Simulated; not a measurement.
**The TiSi2N4 monolayer between two gates**

How does the TiSi2N4 monolayer take up charge from its gate?

Program: an electronic-structure code. Level of theory: plane-wave DFT, PBE-D3(BJ), built-in PAW. Results are calculated unless marked as measured.

## (1) The structure

The cell holds 7 atoms: 4 N, 2 Si and 1 Ti. Cell: a = 2.920 Å, b = 2.920 Å, c = 45.043 Å, α = 90.0°, β = 90.0°, γ = 120.0°. Vacuum lies along c.

Structure file:

```xyz
7
Lattice="2.9200 0.0000 0.0000 -1.4600 2.5288 0.0000 0.0000 0.0000 45.0425" Properties=species:S:1:pos:R:3
N     0.0000    0.0000   19.0000
Si    0.0000    1.6859   19.4694
N     0.0000    1.6859   21.2194
Ti    0.0000    0.0000   22.5213
N     0.0000    1.6859   23.8231
Si    0.0000    1.6859   25.5731
N     0.0000    0.0000   26.0425
```

## (2) Relaxation

The starting cell is a guess, so the in-plane lattice and the atoms are relaxed first, with the slab cut off from its images along the normal.

File input.yaml:

```yaml
crystal:
  lattice:
    - [2.92, 0.0, 0.0]
    - [-1.46, 2.5287941791, 0.0]
    - [0.0, 0.0, 45.0425286479]
  atoms:
    - { symbol: "N", position: [0.0, 0.0, 0.4218235648] }
    - { symbol: Si, position: [0.3333333333, 0.6666666667, 0.4322455436] }
    - { symbol: "N", position: [0.3333333333, 0.6666666667, 0.4710977141] }
    - { symbol: Ti, position: [0.0, 0.0, 0.5] }
    - { symbol: "N", position: [0.3333333333, 0.6666666667, 0.5289022859] }
    - { symbol: Si, position: [0.3333333333, 0.6666666667, 0.5677544564] }
    - { symbol: "N", position: [0.0, 0.0, 0.5781764352] }
  periodic: [true, true, false]
kpoints:
  mp_grid: { grid: [12, 12, 1] }
hamiltonian:
  xc: pbe
  dispersion: d3bj
scf:
  occupations: { method: fermi_dirac, width: 0.05 }
  convergence: { dr2_threshold: 1.0e-09 }
relax:
  f_tol: 0.004
  max_steps: 90
  cell: {}
output:
  write_potential: true
  write_density: true
  volumetric_format: npy
```

Command:

```bash
$ dft run input.yaml --threads 4 --pin off --max-ram 12288MiB --backend cpu --events-out ev --progress --plain --runs-dir out
```

Numbers of over 12 decimals in the logs are rounded to 6 here.

Output:

```text
Warning: relax.cell: scf.convergence.dr2_threshold = 1e-9 eV is looser than the 2.41007176491e-10 eV advised for a relaxation that steers and ends on the stress (1e-10 eV for each atom of the cell: 7, times the square of relax.cell.stress_2d_tol = 0.05 N/m over 17.0 Å (the atoms' height at the walk's start and 5 Å past either face), 2.934e-2 GPa, over a crystal's default 0.05). What an SCF threshold leaves in a stress goes as its square root, and in the free energy as the threshold itself, and one threshold admits the most on a small cell: [figures from the program's tests cut] Set scf.convergence.dr2_threshold to 2.41007176491e-10 eV or tighter. [rest of the remark cut]
Engine: dft, aarch64-unknown-linux-gnu
Pseudopotentials: kind: paw
Pseudopotential: N, paw, valence charge 5, recommended cutoff 420 eV (normal), N.paw
Pseudopotential: Si, paw, valence charge 4, recommended cutoff 420 eV (normal), Si.paw
Pseudopotential: Ti, paw, valence charge 12, recommended cutoff 420 eV (normal), Ti.paw
Functional definition: PBE
  parameter kappa = 0.804
  parameter beta = 0.066725
  exchange = pbe_x(kappa = kappa, mu = beta*pi^2/3)
  correlation = pbe_c(beta = beta)
Crystal: 7 atoms, lattice volume = 332.598 Å³
Basis set: ecut = 420 eV, 6463 PW (Γ), exchange–correlation on 40×40×640 points (8 copies of the dense FFT grid, shifted against one another)
Bands: 27, of which v1, the nominal top of the filled ones, is band 20 counted from 1 (19 counted from 0)
Symmetry: 12 space group operations
Space group: P-6m2 (ITA 187), of the structure as read, at distance tolerance 6.9e-5 Å
k-points: 19 of 144 (time reversal used)
Non-local potential: N, projectors of the file, l = 0: 2, l = 1: 2, l = 2: 1
Non-local potential: Si, projectors of the file, l = 0: 2, l = 1: 2, l = 2: 2
Non-local potential: Ti, projectors of the file, l = 0: 3, l = 1: 2, l = 2: 3, l = 3: 1
PAW form: soft (Blöchl's): semilocal exchange-correlation on the pseudo side does not see the compensation charge
PAW one-centre angular grid: N, 110 points (default); XC on 64 Gauss nodes
PAW one-centre angular grid: Si, 110 points (default); XC on 64 Gauss nodes
PAW one-centre angular grid: Ti, 590 points (default); XC on 64 Gauss nodes
Initial density: superposition of atomic densities (neutral atoms: chi_scale 0, normalization atom), corrected by the library's trained network
Initial wavefunctions: pseudopotential atomic-orbital guess
Functional: x = pbe(κ = 0.804, μ = 0.219515), c = pbe(β = 0.066725)
SCF iter   1: F=—  HF=-5315.805902 eV  |F-HF|=—  |Δ(HF+E_count)|=         —  Δρ=2.66e-3  dr2=7.90e-2  ethr=1.77e-3  ⟨swp⟩=12.1  Hψ=4062  notcnv=0  defer=19
preconditioner: auto → Resta (q_TF=auto, 1.917 Å⁻¹)  ε∞=2.2  [insulator: Δε(μ)=1.119 eV  Ē_g=10.640 eV  σ=0.050 eV  W_gap=1.00  n_scr=26 (ndim 8)  ℏωp=11.5 eV  f_vac=0.764  D(μ)=0.00/eV (n_scr^D=0)  ε∞_Penn≈2.2  vacuum switching on, ρ_ref=8.2e-3 e/Å³]
SCF iter   2: F=—  HF=-5315.810977 eV  |F-HF|=—  |Δ(HF+E_count)|=   5.08e-3  Δρ=4.47e-3  dr2=1.13e-1  ethr=1.97e-4  ⟨swp⟩=4.4  Hψ=1284  notcnv=0  defer=34
SCF iter   3: F=—  HF=-5315.798120 eV  |F-HF|=—  |Δ(HF+E_count)|=   1.29e-2  Δρ=1.23e-3  dr2=6.51e-3  ethr=1.97e-4  ⟨swp⟩=2.5  Hψ=652  notcnv=0  defer=34
SCF iter   4: F=—  HF=-5315.800574 eV  |F-HF|=—  |Δ(HF+E_count)|=   2.45e-3  Δρ=5.46e-4  dr2=1.24e-3  ethr=1.63e-5  ⟨swp⟩=3.5  Hψ=1114  notcnv=0  defer=34
SCF iter   5: F=—  HF=-5315.800891 eV  |F-HF|=—  |Δ(HF+E_count)|=   3.17e-4  Δρ=1.60e-4  dr2=8.66e-5  ethr=3.11e-6  ⟨swp⟩=2.7  Hψ=878  notcnv=0  defer=34
SCF iter   6: F=—  HF=-5315.800708 eV  |F-HF|=—  |Δ(HF+E_count)|=   1.83e-4  Δρ=6.13e-5  dr2=1.74e-5  ethr=2.17e-7  ⟨swp⟩=3.4  Hψ=1126  notcnv=0  defer=34
SCF iter   7: F=—  HF=-5315.800705 eV  |F-HF|=—  |Δ(HF+E_count)|=   2.71e-6  Δρ=3.30e-5  dr2=3.79e-6  ethr=4.36e-8  ⟨swp⟩=3.0  Hψ=926  notcnv=0  defer=34
SCF iter   8: F=—  HF=-5315.800756 eV  |F-HF|=—  |Δ(HF+E_count)|=   5.12e-5  Δρ=7.37e-6  dr2=2.15e-7  ethr=9.48e-9  ⟨swp⟩=3.1  Hψ=946  notcnv=0  defer=34
SCF iter   9: F=—  HF=-5315.800756 eV  |F-HF|=—  |Δ(HF+E_count)|=   9.12e-8  Δρ=1.71e-6  dr2=8.06e-9  ethr=5.37e-10  ⟨swp⟩=3.2  Hψ=1064  notcnv=0  defer=34
SCF iter  10: F=-5315.800756 eV  HF=-5315.800756 eV  |F-HF|=2.55e-11  |Δ(HF+E_count)|=   4.22e-9  Δρ=2.38e-7  dr2=1.65e-10  ethr=2.50e-12  ⟨swp⟩=10.3  Hψ=4624  notcnv=0
SCF 1 converged in 10 iterations: F = -5315.800756 eV  dr2 = 1.65e-10
  Residual-converged pass: ⟨swp⟩=1.1  Hψ=597  notcnv=0  max |occ|·‖R‖ = 7.0e-9 eV (tolerance 1.0e-8 eV)  dr2=1.65e-10  dr2_onsite=1.96e-11  max |Δocc| = 7.7e-16
  greatest PAW one-centre occupation: 0.999 electrons in one spin orbital (limit 2), on the Ti atom at site 3 (counted from 0), in its partial waves of l = 0
relax step   1: F+E_penalty+E_count = -5315.80075618 eV  Δ(F+E_penalty+E_count) = +0.000e0 eV  max|allowed force component| = 2.566e0 eV/Å  Δτ_max = 0.0000 Å  P = -0.630 N/m  Ω = 332.598 Å³  fix = [c, alpha, beta]  reactions: c -0.000 N/m  (10 SCF iters, accepted)
Crystal: 7 atoms, lattice volume = 336.297 Å³
Basis set: ecut = 420 eV, 6475 PW (Γ), exchange–correlation on 40×40×640 points (8 copies of the dense FFT grid, shifted against one another)
Initial density: handed on by an earlier stage of this run
Initial wavefunctions: those handed on with the density
iter 1 solved again at ethr=2.39e-3 eV; its pass at ethr=3.10e-3 eV (dr2=9.54e-1 eV) is discarded
SCF iter   1: F=—  HF=-5316.356585 eV  |F-HF|=—  |Δ(HF+E_count)|=         —  Δρ=1.61e-2  dr2=9.58e-1  ethr=2.39e-3  ⟨swp⟩=1.8  Hψ=4131  notcnv=0
preconditioner: auto → Resta (q_TF=auto, 1.913 Å⁻¹)  ε∞=2.1  [insulator: Δε(μ)=1.194 eV  Ē_g=10.846 eV  σ=0.050 eV  W_gap=1.00  n_scr=26 (ndim 8)  ℏωp=11.5 eV  f_vac=0.777  D(μ)=0.00/eV (n_scr^D=0)  ε∞_Penn≈2.1  vacuum switching on, ρ_ref=8.5e-3 e/Å³]
SCF iter   2: F=—  HF=-5316.196893 eV  |F-HF|=—  |Δ(HF+E_count)|=   1.60e-1  Δρ=8.04e-3  dr2=2.95e-1  ethr=2.39e-3  ⟨swp⟩=4.2  Hψ=1131  notcnv=0  defer=3
SCF iter   3: F=—  HF=-5316.177159 eV  |F-HF|=—  |Δ(HF+E_count)|=   1.97e-2  Δρ=6.91e-3  dr2=1.95e-1  ethr=7.37e-4  ⟨swp⟩=5.0  Hψ=1433  notcnv=0  defer=33
SCF iter   4: F=—  HF=-5316.153584 eV  |F-HF|=—  |Δ(HF+E_count)|=   2.36e-2  Δρ=2.68e-3  dr2=2.03e-2  ethr=4.87e-4  ⟨swp⟩=3.6  Hψ=1015  notcnv=0  defer=33
SCF iter   5: F=—  HF=-5316.152167 eV  |F-HF|=—  |Δ(HF+E_count)|=   1.42e-3  Δρ=7.46e-4  dr2=8.07e-4  ethr=5.07e-5  ⟨swp⟩=3.3  Hψ=1052  notcnv=0  defer=33
SCF iter   6: F=—  HF=-5316.152428 eV  |F-HF|=—  |Δ(HF+E_count)|=   2.61e-4  Δρ=2.36e-4  dr2=9.79e-5  ethr=2.02e-6  ⟨swp⟩=3.1  Hψ=1014  notcnv=0  defer=33
[...]
SCF iter   8: F=—  HF=-5316.211766 eV  |F-HF|=—  |Δ(HF+E_count)|=   4.41e-5  Δρ=5.35e-6  dr2=8.68e-8  ethr=1.48e-9  ⟨swp⟩=3.4  Hψ=1146  notcnv=0  defer=33
SCF iter   9: F=—  HF=-5316.211766 eV  |F-HF|=—  |Δ(HF+E_count)|=   3.99e-9  Δρ=8.70e-7  dr2=1.54e-9  ethr=2.17e-10  ⟨swp⟩=2.8  Hψ=1035  notcnv=0  defer=33
SCF iter  10: F=-5316.211766 eV  HF=-5316.211766 eV  |F-HF|=1.17e-10  |Δ(HF+E_count)|=  9.97e-10  Δρ=1.92e-7  dr2=9.82e-11  ethr=2.50e-12  ⟨swp⟩=13.3  Hψ=4502  notcnv=0
SCF 3 converged in 10 iterations: F = -5316.211766 eV  dr2 = 9.82e-11
relax step   3: F+E_penalty+E_count = -5316.21176577 eV  Δ(F+E_penalty+E_count) = -5.941e-2 eV  max|allowed force component| = 1.631e-1 eV/Å  Δτ_max = 0.0712 Å  P = +0.128 N/m  Ω = 332.895 Å³  energy of the carried Pulay correction = -1.909e-4 eV  fix = [c, alpha, beta]  reactions: c +0.000 N/m  (10 SCF iters, accepted)
[...]
relax step   4: F+E_penalty+E_count = -5316.21401179 eV  Δ(F+E_penalty+E_count) = -2.246e-3 eV  max|allowed force component| = 6.520e-2 eV/Å  Δτ_max = 0.0054 Å  P = +0.353 N/m  Ω = 332.600 Å³  energy of the carried Pulay correction = -1.482e-6 eV  fix = [c, alpha, beta]  reactions: c +0.000 N/m  (8 SCF iters, accepted)
[...]
relax step   5: F+E_penalty+E_count = -5316.21396547 eV  Δ(F+E_penalty+E_count) = +4.633e-5 eV  max|allowed force component| = 4.734e-2 eV/Å  Δτ_max = 0.0022 Å  P = -0.135 N/m  Ω = 332.956 Å³  energy of the carried Pulay correction = -2.302e-4 eV  fix = [c, alpha, beta]  reactions: c -0.000 N/m  (9 SCF iters, accepted)
[...]
relax step   6: F+E_penalty+E_count = -5316.21410207 eV  Δ(F+E_penalty+E_count) = -1.366e-4 eV  max|allowed force component| = 2.215e-4 eV/Å  Δτ_max = 0.0009 Å  P = -0.000 N/m  Ω = 332.849 Å³  energy of the carried Pulay correction = -1.615e-4 eV  fix = [c, alpha, beta]  reactions: c -0.000 N/m  (8 SCF iters, accepted)
Initial wavefunctions: pseudopotential atomic-orbital guess (no wavefunctions were taken with the density)
iter 1 solved again at ethr=2.20e-7 eV; its pass at ethr=3.10e-3 eV (dr2=8.81e-5 eV) is discarded
SCF iter   1: F=—  HF=-5316.214400 eV  |F-HF|=—  |Δ(HF+E_count)|=         —  Δρ=6.49e-6  dr2=2.23e-8  ethr=2.20e-7  ⟨swp⟩=6.6  Hψ=6838  notcnv=0
eigensolver tolerance schedule: the retry pair's looser diagonalisation over-reported the residual by 3951.35 of it (diagonalisation noise at 0.39 of the residual, at the tolerance the schedule requests for it); recorded, not acted on — ethr = c·dr2/N_el stays at c = 1.0e-1
preconditioner: auto → Resta (q_TF=auto, 1.917 Å⁻¹)  ε∞=2.1  [insulator: Δε(μ)=1.369 eV  Ē_g=10.867 eV  σ=0.050 eV  W_gap=1.00  n_scr=26 (ndim 8)  ℏωp=11.5 eV  f_vac=0.769  D(μ)=0.00/eV (n_scr^D=0)  ε∞_Penn≈2.1  vacuum switching on, ρ_ref=8.6e-3 e/Å³]
SCF iter   2: F=—  HF=-5316.214270 eV  |F-HF|=—  |Δ(HF+E_count)|=   1.30e-4  Δρ=3.32e-6  dr2=1.18e-8  ethr=5.57e-11  ⟨swp⟩=5.9  Hψ=2000  notcnv=0
SCF iter   3: F=—  HF=-5316.214277 eV  |F-HF|=—  |Δ(HF+E_count)|=   7.02e-6  Δρ=2.37e-6  dr2=2.87e-9  ethr=2.94e-11  ⟨swp⟩=2.7  Hψ=790  notcnv=0
SCF iter   4: F=—  HF=-5316.214290 eV  |F-HF|=—  |Δ(HF+E_count)|=   1.27e-5  Δρ=6.00e-7  dr2=1.70e-9  ethr=7.17e-12  ⟨swp⟩=3.8  Hψ=1111  notcnv=0
SCF iter   5: F=-5316.214292 eV  HF=-5316.214292 eV  |F-HF|=1.67e-7  |Δ(HF+E_count)|=   1.40e-6  Δρ=3.56e-7  dr2=8.17e-10  ethr=2.50e-12  ⟨swp⟩=15.1  Hψ=4970  notcnv=0
SCF 7 converged in 5 iterations: F = -5316.214292 eV  dr2 = 8.17e-10
relax step   7: F+E_penalty+E_count = -5316.21429167 eV  Δ(F+E_penalty+E_count) = -1.896e-4 eV  max|allowed force component| = 1.575e-4 eV/Å  Δτ_max = 0.0000 Å  P = +0.008 N/m  Ω = 332.849 Å³  fix = [c, alpha, beta]  reactions: c +0.000 N/m  stress off target by 7.94e-3 N/m on what of the cell is left free  SCF on the basis re-selected at this cell (its energy is not comparable with the rows above)  (5 SCF iters)
basis re-selected at this cell: Δ(F+E_penalty+E_count) = -1.896e-4 eV, ΔP = +0.008 N/m vs the last step (what re-selecting the basis moved, of the pressure what is left beyond the Pulay correction that the steps carried, after the strain that the cell walked since its last selection, with what the two solves' SCF thresholds leave and, on support functions, any second-order correction that the steps lacked; it is no m [...]
WARN: The output density's exchange-correlation potential varies sharply where the density is thin. Do not read a vacuum level from v_tot or v_xc, or from such a field of the output density. On a cell that repeats whose density bears no net charge and no dipole along the vacuum's axis use v_es (v_loc + v_h of the components); under efield.dipole_correction with no amplitude use v_es + v_field, which holds any externa [...]
SCF converged after 5 iterations
Free energy (F): -5316.214292 eV
Harris-Foulkes:  -5316.214292 eV  (|F-HF|=1.67e-7)
Internal energy: -5316.214291 eV  (E = F + TS)
E sigma→0 (E₀):  -5316.214292 eV
Entropy (-TS):   -0.000000 eV (-0.000 meV/atom)
Fermi energy:    -6.023920 eV
--- Per-component energies (eV) ---
  E_band       = -772.758546
  E_kinetic    = 897.102019
  E_local      = -170954.268664  (includes V_loc(G=0)·N_el)
  E_nonlocal   = 235.041920
  E_hartree    = 84915.127007
  E_xc         = -454.662071
  E_vxc        = -529.716013  (∫ρ·V_xc dr)
  E_paw        = -2581.873874  (= ΣΔE_a)
  E_vpaw       = -251.170359  (= ΣTr[D̂ρ^β])
  E_aug_tail   = 0.000528  (compensation charges beyond the density's cutoff)
  E_ewald      = 82629.109574
  E_disp       = -1.790730  (pairwise vdW)
  E_smearing   = -0.000000  (= −TS)
  E_closure    = 0.000000  (closes the sum)
  Σ components = -5316.214292   (vs F -5316.214292, Δ=0.00e0)
--- Forces (eV/Å), atoms counted from 1 ---
  atom   1  N     -0.00000000    -0.00000000     0.00011545
  atom   2  Si     0.00000000     0.00000000     0.00008667
  atom   3  N     -0.00000000    -0.00000000    -0.00015746
  atom   4  Ti     0.00000000    -0.00000000    -0.00000000
  atom   5  N     -0.00000000    -0.00000000     0.00015746
  atom   6  Si     0.00000000     0.00000000    -0.00008667
  atom   7  N      0.00000000    -0.00000000    -0.00011545
  max |Σ_I F_I| component: 5.18e-16 eV/Å
--- 2D stress c σ (N/m, compression-positive) ---
        0.007938       0.000000       0.000000
        0.000000       0.007938       0.000000
        0.000000       0.000000       0.000000
  P = ½ c Tr σ = 0.0079 N/m
--- Band table (eV; the first three rows and the last of 19) ---
  k-point 0: bands = [... 16 lower, -8.3865, -7.2488, -7.1111, -7.1111, -4.2761, -2.2195, -2.2195, -2.1129, ... 3 higher]
  k-point 1: bands = [... 16 lower, -8.2986, -7.3904, -7.2335, -7.0508, -4.3383, -2.3315, -2.3185, -2.1537, ... 3 higher]
  k-point 2: bands = [... 16 lower, -8.0622, -7.7258, -7.5383, -7.1164, -4.6535, -2.4092, -2.3310, -2.2607, ... 3 higher]
  k-point 18: bands = [... 16 lower, -9.3766, -9.0046, -7.3025, -6.6487, -4.8110, -3.3136, -1.9810, -1.5773, ... 3 higher]
  the weakly bound empty levels are not read free of the cell's end (no_gap_told)
--- Relaxed structure (6 steps of the walk, 6 accepted, 1 SCFs on fresh bases) ---
  F+E_penalty+E_count = -5316.21429167 eV   max|allowed force component| = 1.575e-4 eV/Å   (the final SCF, on the basis selected at the relaxed cell)
  cell:  # Å, volume = 332.8492 Å³
    - [2.921104, 0.0, 0.0]
    - [-1.460552, 2.529751, 0.0]
    - [0.0, 0.0, 45.0425286479]
  atoms:
    - { symbol: N, position: [1.0573552618554993e-17, -5.135725556199063e-17, 0.423708] }
    - { symbol: Si, position: [0.333333, 0.666667, 0.435146] }
    - { symbol: N, position: [0.333333, 0.666667, 0.473916] }
    - { symbol: Ti, position: [1.0573552618555009e-17, -5.135725556199062e-17, 0.5] }
    - { symbol: N, position: [0.333333, 0.666667, 0.526084] }
    - { symbol: Si, position: [0.333333, 0.666667, 0.564854] }
    - { symbol: N, position: [1.0573552618554993e-17, -5.135725556199063e-17, 0.576292] }
```

Run time: 31 s. Hardware: 4 threads of Arm Neoverse V2, shared host; peak memory 0.68 GiB; 2 min of CPU time.

The steps of the relaxation:

| step | energy less that of the first step (eV) | largest force component (eV/Å) | volume (Å³) |
| --- | --- | --- | --- |
| 1 | 0.0000 | 2.5658 | 332.60 |
| 2 | -0.3516 | 0.9391 | 336.30 |
| 3 | -0.4110 | 0.1631 | 332.89 |
| 4 | -0.4133 | 0.0652 | 332.60 |
| 5 | -0.4132 | 0.0473 | 332.96 |
| 6 | -0.4133 | 0.0002 | 332.85 |
| 7* | -0.4135 | 0.0002 | 332.85 |

Relaxation steps marked * repeat the geometry before them on a plane-wave basis chosen anew for their cell, so energy and pressure can jump there.

Forces are held to the 12 operations that the run works with; a distortion that breaks them can't arise in this run.

| cell as run | before | after | change |
| --- | --- | --- | --- |
| a (Å) | 2.920 | 2.921 | +0.0 % |
| b (Å) | 2.920 | 2.921 | +0.0 % |

The atoms that moved most (Å, along periodic axes as changes of fractional coordinates times the final cell, across vacuum about the mean position):

| atom | dx | dy | dz | length |
| --- | --- | --- | --- | --- |
| Si6 | 0.000 | 0.000 | -0.131 | 0.131 |
| Si2 | 0.000 | 0.000 | 0.131 | 0.131 |
| N5 | 0.000 | 0.000 | -0.127 | 0.127 |
| N3 | 0.000 | 0.000 | 0.127 | 0.127 |
| N1 | 0.000 | 0.000 | 0.085 | 0.085 |
| N7 | 0.000 | 0.000 | -0.085 | 0.085 |

Final coordinates:

```xyz
7
Lattice="2.9211 0.0000 0.0000 -1.4606 2.5298 0.0000 0.0000 0.0000 45.0425" Properties=species:S:1:pos:R:3
N     0.0000    0.0000   19.0849
Si    0.0000    1.6865   19.6001
N     0.0000    1.6865   21.3464
Ti    0.0000    0.0000   22.5213
N     0.0000    1.6865   23.6962
Si    0.0000    1.6865   25.4425
N     0.0000    0.0000   25.9577
```

The lattice constant a goes from 2.920 to 2.921 Å.

(Continued in part 2 of 4.)

[Logs are printed without paths, hosts, clocks, repeated set-up lines and the standing remarks that a program may print on its own settings, such as how far it seeks lower states.]

[Hosts, paths, dates, database ids (printed as entryN), source tags and the programs' standing remarks are cut or masked in the printed files.]

[Maps of the electrostatic potential energy from the program leave out the sawtooth potential of an applied field or a dipole correction, so their vacuum need not be flat; planar profiles and work functions include it.]
